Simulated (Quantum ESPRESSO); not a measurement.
# Carriers in Ga4AsP3 (ordered alloy, x = 0.75, cubic ordering, run in its primitive cell, cell built by hand)

Wanted: the gap, valleys, effective masses and constant-relaxation-time transport of Ga4AsP3 (ordered alloy, x = 0.75, cubic ordering, run in its primitive cell, cell built by hand).

Method: DFT PBEsol, scalar-relativistic, plane waves, GBRV ultrasoft pseudopotentials, in Quantum ESPRESSO 7.5.

The structure was built from a prototype and need not be the compound's stable phase.

**1. Starting point**

It takes space group P-43m (No. 215, cubic). The conventional cell has a = 5.501 Å, b = 5.501 Å, c = 5.501 Å, α = 90.00°, β = 90.00°, γ = 90.00°. Nearest to P lie 4 Ga at 2.38 Å. Nearest to As lie 4 Ga at 2.38 Å. Nearest to Ga lie 3 P at 2.38 Å and 1 As at 2.38 Å. Farther neighbours are not listed.

**2. A first look on a coarse mesh**

A cheap first run: it tells metal from semiconductor and sets the mesh and the occupations of what follows.

Contents of probe.in:

```
 &control
    calculation='scf',
    prefix='x',
    outdir='./tmp',
    pseudo_dir='./pseudo',
    tprnfor=.true.,
    tstress=.true.,
    verbosity='high',
 /
 &system
    ibrav=0,
    nat=8,
    ntyp=3,
    ecutwfc=45.0,
    ecutrho=270.0,
    occupations='smearing',
    smearing='gaussian',
    degauss=0.01,
 /
 &electrons
    conv_thr=1.0d-07,
    mixing_beta=0.7,
    electron_maxstep=100,
 /
ATOMIC_SPECIES
 P      30.9738  P.upf
 As     74.9216  As.upf
 Ga     69.7230  Ga.upf
CELL_PARAMETERS angstrom
     5.501500000    0.000000000    0.000000000
     0.000000000    5.501500000    0.000000000
     0.000000000    0.000000000    5.501500000
ATOMIC_POSITIONS crystal
 P      0.000000000   0.000000000   0.500000000
 P      0.000000000   0.500000000   0.000000000
 P      0.500000000   0.000000000   0.000000000
 As     0.500000000   0.500000000   0.500000000
 Ga     0.250000000   0.250000000   0.750000000
 Ga     0.250000000   0.750000000   0.250000000
 Ga     0.750000000   0.250000000   0.250000000
 Ga     0.750000000   0.750000000   0.750000000
K_POINTS automatic
 4 4 4 0 0 0
```

Command:

```
$ OMP_NUM_THREADS=1 mpirun -n 4 pw.x -nk 4 -in probe.in > probe.out
```

Log:

```text
Program PWSCF v.7.5

     This program is part of the open-source Quantum ESPRESSO suite
     for quantum simulation of materials; please cite
         "P. Giannozzi et al., J. Phys.:Condens. Matter 21 395502 (2009);
         "P. Giannozzi et al., J. Phys.:Condens. Matter 29 465901 (2017);
         "P. Giannozzi et al., J. Chem. Phys. 152 154105 (2020);
     in publications or presentations arising from this work. More details at

     Message from routine setup:
     using ibrav=0 with symmetry is DISCOURAGED, use correct ibrav instead

     G-vector sticks info
     --------------------
     sticks:   dense  smooth     PW     G-vecs:    dense   smooth      PW
     Sum        2321    1549    437                84247    45817    7123

     Using Slab Decomposition

     bravais-lattice index     =            0
     lattice parameter (alat)  =      10.3963  a.u.
     unit-cell volume          =    1123.6730 (a.u.)^3
     number of atoms/cell      =            8
     number of atomic types    =            3
     number of electrons       =        96.00
     number of Kohn-Sham states=           58
     kinetic-energy cutoff     =      45.0000  Ry
     charge density cutoff     =     270.0000  Ry
     scf convergence threshold =      1.0E-07
     mixing beta               =       0.7000
     number of iterations used =            8  plain     mixing
     Exchange-correlation= SLA  PW   PSX  PSC
                           (   1   4  10   8   0   0   0)

     celldm(1)=  10.396328  celldm(2)=   0.000000  celldm(3)=   0.000000
     celldm(4)=   0.000000  celldm(5)=   0.000000  celldm(6)=   0.000000

     crystal axes: (cart. coord. in units of alat)
               a(1) = (   1.000000   0.000000   0.000000 )
               a(2) = (   0.000000   1.000000   0.000000 )
               a(3) = (   0.000000   0.000000   1.000000 )

     reciprocal axes: (cart. coord. in units 2 pi/alat)
               b(1) = (  1.000000  0.000000  0.000000 )
               b(2) = (  0.000000  1.000000  0.000000 )
               b(3) = (  0.000000  0.000000  1.000000 )

     PseudoPot. # 1 for P  read from file:
     ./pseudo/P.upf
     Pseudo is Ultrasoft + core correction, Zval =  5.0
     Using radial grid of  903 points,  6 beta functions with:
                l(1) =   0
                l(2) =   0
                l(3) =   1
                l(4) =   1
                l(5) =   2
                l(6) =   2
     Q(r) pseudized with  8 coefficients,  rinner =    1.300   1.300   1.300
                                                       1.300   1.300

     PseudoPot. # 2 for As read from file:
     ./pseudo/As.upf
     Pseudo is Ultrasoft + core correction, Zval =  5.0
     Using radial grid of  875 points,  6 beta functions with:
                l(1) =   0
                l(2) =   0
                l(3) =   1
                l(4) =   1
                l(5) =   2
                l(6) =   2
     Q(r) pseudized with  8 coefficients,  rinner =    1.300   1.300   1.300
                                                       1.300   1.300

     PseudoPot. # 3 for Ga read from file:
     ./pseudo/Ga.upf
     Pseudo is Ultrasoft + core correction, Zval = 19.0
     Using radial grid of  871 points,  6 beta functions with:
                l(1) =   0
                l(2) =   0
                l(3) =   1
                l(4) =   1
                l(5) =   2
                l(6) =   2
     Q(r) pseudized with  8 coefficients,  rinner =    1.250   1.250   1.250
                                                       1.250   1.250

     atomic species   valence    mass     pseudopotential
     P                 5.00    30.97380     P ( 1.00)
     As                5.00    74.92160     As( 1.00)
     Ga               19.00    69.72300     Ga( 1.00)

     24 Sym. Ops. (no inversion) found

                                    s                        frac. trans.

      isym =  1     identity

 cryst.   s( 1) = (     1          0          0      )
                  (     0          1          0      )
                  (     0          0          1      )

 cart.    s( 1) = (  1.0000000  0.0000000  0.0000000 )
                  (  0.0000000  1.0000000  0.0000000 )
                  (  0.0000000  0.0000000  1.0000000 )

      isym =  2     180 deg rotation - cart. axis [0,0,1]

 cryst.   s( 2) = (    -1          0          0      )
                  (     0         -1          0      )
                  (     0          0          1      )

 cart.    s( 2) = ( -1.0000000  0.0000000  0.0000000 )
                  (  0.0000000 -1.0000000  0.0000000 )
                  (  0.0000000  0.0000000  1.0000000 )

      isym =  3     180 deg rotation - cart. axis [0,1,0]

 cryst.   s( 3) = (    -1          0          0      )
                  (     0          1          0      )
                  (     0          0         -1      )

 cart.    s( 3) = ( -1.0000000  0.0000000  0.0000000 )
                  (  0.0000000  1.0000000  0.0000000 )
                  (  0.0000000  0.0000000 -1.0000000 )

      isym =  4     180 deg rotation - cart. axis [1,0,0]

 cryst.   s( 4) = (     1          0          0      )
                  (     0         -1          0      )
                  (     0          0         -1      )

 cart.    s( 4) = (  1.0000000  0.0000000  0.0000000 )
                  (  0.0000000 -1.0000000  0.0000000 )
                  (  0.0000000  0.0000000 -1.0000000 )

      isym =  5     120 deg rotation - cart. axis [-1,-1,-1]

 cryst.   s( 5) = (     0          0          1      )
[...]
cart.    s( 5) = (  0.0000000  1.0000000  0.0000000 )
[...]
isym =  6     120 deg rotation - cart. axis [-1,1,1]

 cryst.   s( 6) = (     0          0         -1      )
[...]
cart.    s( 6) = (  0.0000000 -1.0000000  0.0000000 )
[...]
isym =  7     120 deg rotation - cart. axis [1,1,-1]

 cryst.   s( 7) = (     0          0         -1      )
[...]
cart.    s( 7) = (  0.0000000  1.0000000  0.0000000 )
[...]
isym =  8     120 deg rotation - cart. axis [1,-1,1]

 cryst.   s( 8) = (     0          0          1      )
[...]
cart.    s( 8) = (  0.0000000 -1.0000000  0.0000000 )
[...]
isym =  9     120 deg rotation - cart. axis [1,1,1]

 cryst.   s( 9) = (     0          1          0      )
[...]
cart.    s( 9) = (  0.0000000  0.0000000  1.0000000 )
[...]
isym = 10     120 deg rotation - cart. axis [-1,1,-1]

[...]
0.0000   0.0000

          k = 0.0000 0.0000 0.2500 (  5714 PWs)   bands (ev):

   -86.4275 -86.4275 -86.4275 -86.4274 -86.4184 -86.4184 -86.4184 -86.4182
   -86.4182 -86.4182 -86.4182 -86.4181  -7.2062  -7.1480  -7.1454  -7.0780
[...]
12.2694  12.2694

     occupation numbers
[...]
0.0000   0.0000

          k = 0.0000 0.0000-0.5000 (  5702 PWs)   bands (ev):

[...]
13.2996  13.4402

     occupation numbers
[...]
0.0000   0.0000

          k = 0.0000 0.2500 0.2500 (  5752 PWs)   bands (ev):

[...]
12.1880  13.0025

     occupation numbers
[...]
0.0000   0.0000

          k = 0.0000 0.2500-0.5000 (  5716 PWs)   bands (ev):

[...]
12.8711  12.9049

     occupation numbers
[...]
0.0000   0.0000

          k = 0.0000-0.5000-0.5000 (  5712 PWs)   bands (ev):

[...]
13.1689  13.2690

     occupation numbers
[...]
0.0000   0.0000

          k = 0.2500 0.2500 0.2500 (  5740 PWs)   bands (ev):

[...]
12.3785  13.6812

     occupation numbers
[...]
0.0000   0.0000

          k = 0.2500 0.2500-0.5000 (  5728 PWs)   bands (ev):

[...]
13.0780  13.1470

     occupation numbers
[...]
0.0000   0.0000

          k = 0.2500-0.5000-0.5000 (  5736 PWs)   bands (ev):

[...]
12.4872  12.6101

     occupation numbers
[...]
0.0000   0.0000

          k =-0.5000-0.5000-0.5000 (  5832 PWs)   bands (ev):

[...]
8.8907   8.9420   8.9420   8.9420  12.0532  12.0536  12.0543  12.1791
    12.1857  12.2203

     occupation numbers
     1.0000   1.0000   1.0000   1.0000   1.0000   1.0000   1.0000   1.0000
     1.0000   1.0000   1.0000   1.0000   1.0000   1.0000   1.0000   1.0000
     1.0000   1.0000   1.0000   1.0000   1.0000   1.0000   1.0000   1.0000
     1.0000   1.0000   1.0000   1.0000   1.0000   1.0000   1.0000   1.0000
     1.0000   1.0000   1.0000   1.0000   1.0000   1.0000   1.0000   1.0000
     1.0000   1.0000   1.0000   1.0000   1.0000   1.0000   1.0000   1.0000
     0.0000   0.0000   0.0000   0.0000   0.0000   0.0000   0.0000   0.0000
     0.0000   0.0000

     the Fermi energy is     8.2131 ev

!    total energy              =   -1746.60583153 Ry
     estimated scf accuracy    <          4.8E-09 Ry
     smearing contrib. (-TS)   =      -0.00000000 Ry
     internal energy E=F+TS    =   -1746.60583153 Ry

     The total energy is F=E-TS. E is the sum of the following terms:
     one-electron contribution =   -1596.78517289 Ry
     hartree contribution      =     830.73723772 Ry
     xc contribution           =    -241.01811109 Ry
     ewald contribution        =    -739.53978527 Ry

     convergence has been achieved in  11 iterations

     Forces acting on atoms (cartesian axes, Ry/au):

     atom    1 type  1   force =     0.00000000    0.00000000    0.00000000
     atom    2 type  1   force =     0.00000000    0.00000000    0.00000000
     atom    3 type  1   force =     0.00000000    0.00000000    0.00000000
     atom    4 type  2   force =     0.00000000    0.00000000    0.00000000
     atom    5 type  3   force =    -0.01556608   -0.01556608    0.01556608
     atom    6 type  3   force =    -0.01556608    0.01556608   -0.01556608
     atom    7 type  3   force =     0.01556608   -0.01556608   -0.01556608
     atom    8 type  3   force =     0.01556608    0.01556608    0.01556608
     The non-local contrib.  to forces
     atom    1 type  1   force =     0.00000000    0.00000000    0.00000000
     atom    2 type  1   force =     0.00000000    0.00000000    0.00000000
     atom    3 type  1   force =     0.00000000    0.00000000    0.00000000
     atom    4 type  2   force =     0.00000000    0.00000000    0.00000000
     atom    5 type  3   force =     0.00007497    0.00007497   -0.00007497
     atom    6 type  3   force =     0.00007497   -0.00007497    0.00007497
     atom    7 type  3   force =    -0.00007497    0.00007497    0.00007497
     atom    8 type  3   force =    -0.00007497   -0.00007497   -0.00007497
     The ionic contribution  to forces
[...]
The local contribution  to forces
[...]
The core correction contribution to forces
[...]
The Hubbard contrib.    to forces
[...]
The SCF correction term to forces
     atom    1 type  1   force =    -0.00000000    0.00000000    0.00000000
     atom    2 type  1   force =    -0.00000000   -0.00000000    0.00000000
     atom    3 type  1   force =    -0.00000000    0.00000000    0.00000000
     atom    4 type  2   force =    -0.00000000    0.00000000    0.00000000
     atom    5 type  3   force =    -0.00002771   -0.00002771    0.00002771
     atom    6 type  3   force =    -0.00002771    0.00002771   -0.00002771
     atom    7 type  3   force =     0.00002771   -0.00002771   -0.00002771
     atom    8 type  3   force =     0.00002771    0.00002771    0.00002771

     Total force =     0.053922     Total SCF correction =     0.000096

     Computing stress (Cartesian axis) and pressure

          total   stress  (Ry/bohr**3)                   (kbar)     P=       -5.53
  -0.00003757   0.00000000   0.00000000           -5.53        0.00        0.00
   0.00000000  -0.00003757   0.00000000            0.00       -5.53        0.00
   0.00000000   0.00000000  -0.00003757            0.00        0.00       -5.53

     kinetic stress (kbar)   9639.41      0.00      0.00
                                0.00   9639.41      0.00
                                0.00      0.00   9639.41

     local   stress (kbar) -10901.82      0.00      0.00
                                0.00 -10901.82      0.00
                                0.00      0.00 -10901.82

     nonloc. stress (kbar)   5044.53      0.00      0.00
                                0.00   5044.53      0.00
                                0.00      0.00   5044.53

     hartree stress (kbar)  36251.85     -0.00     -0.00
                               -0.00  36251.85     -0.00
                               -0.00     -0.00  36251.85

     exc-cor stress (kbar)    961.13     -0.00     -0.00
                               -0.00    961.13     -0.00
                               -0.00     -0.00    961.13

     corecor stress (kbar)  -8728.46     -0.00     -0.00
                               -0.00  -8728.46      0.00
                               -0.00      0.00  -8728.46

     ewald   stress (kbar) -32272.16     -0.00     -0.00
                               -0.00 -32272.16     -0.00
                               -0.00     -0.00 -32272.16

     hubbard stress (kbar)      0.00      0.00      0.00
                                0.00      0.00      0.00
                                0.00      0.00      0.00

     DFT-D   stress (kbar)      0.00      0.00      0.00
[...]
XDM     stress (kbar)      0.00      0.00      0.00
[...]
dft-nl  stress (kbar)      0.00      0.00      0.00
                                0.00      0.00      0.00
                                0.00      0.00      0.00

     TS-vdW  stress (kbar)      0.00      0.00      0.00
                                0.00      0.00      0.00
                                0.00      0.00      0.00

     MDB     stress (kbar)      0.00      0.00      0.00
                                0.00      0.00      0.00
                                0.00      0.00      0.00

     3D-RISM stress (kbar)      0.00      0.00      0.00
                                0.00      0.00      0.00
                                0.00      0.00      0.00

     Writing all to output data dir ./tmp/x.save/ :
     XML data file, charge density, pseudopotentials, collected wavefunctions

   JOB DONE.
```

Wall time 40 s (4 MPI ranks of Arm Neoverse V1, shared host); peak memory 0.2 GiB.

This step gave:

* free energy: -23763.7830 eV
* energy per atom: -2970.4729 eV
* volume per atom: 20.81 Å³
* pressure: -0.553 GPa
* gap on the ground-state mesh: 1.379 eV

Force by atom:

```tsv
atom	x (eV/Å)	y (eV/Å)	z (eV/Å)	size
P1	0.000	0.000	0.000	0.000
P2	0.000	0.000	0.000	0.000
P3	0.000	0.000	0.000	0.000
As4	0.000	0.000	0.000	0.000
Ga5	-0.400	-0.400	0.400	0.693
Ga6	-0.400	0.400	-0.400	0.693
Ga7	0.400	-0.400	-0.400	0.693
Ga8	0.400	0.400	0.400	0.693
```

The cell starts near rest (-0.6 GPa), and the mesh shows a gap of 1.38 eV.

(Part 1 of 7 ends here.)

[Launcher and loader lines and one remark on files are left out of these logs.]

[Logs are printed without paths, hosts, clocks, repeated set-up lines and the standing remarks that a program may print on its own settings, such as how far it seeks lower states.]

[Hosts, paths, dates, database ids (printed as entryN), source tags and the programs' standing remarks are cut or masked in the printed files.]
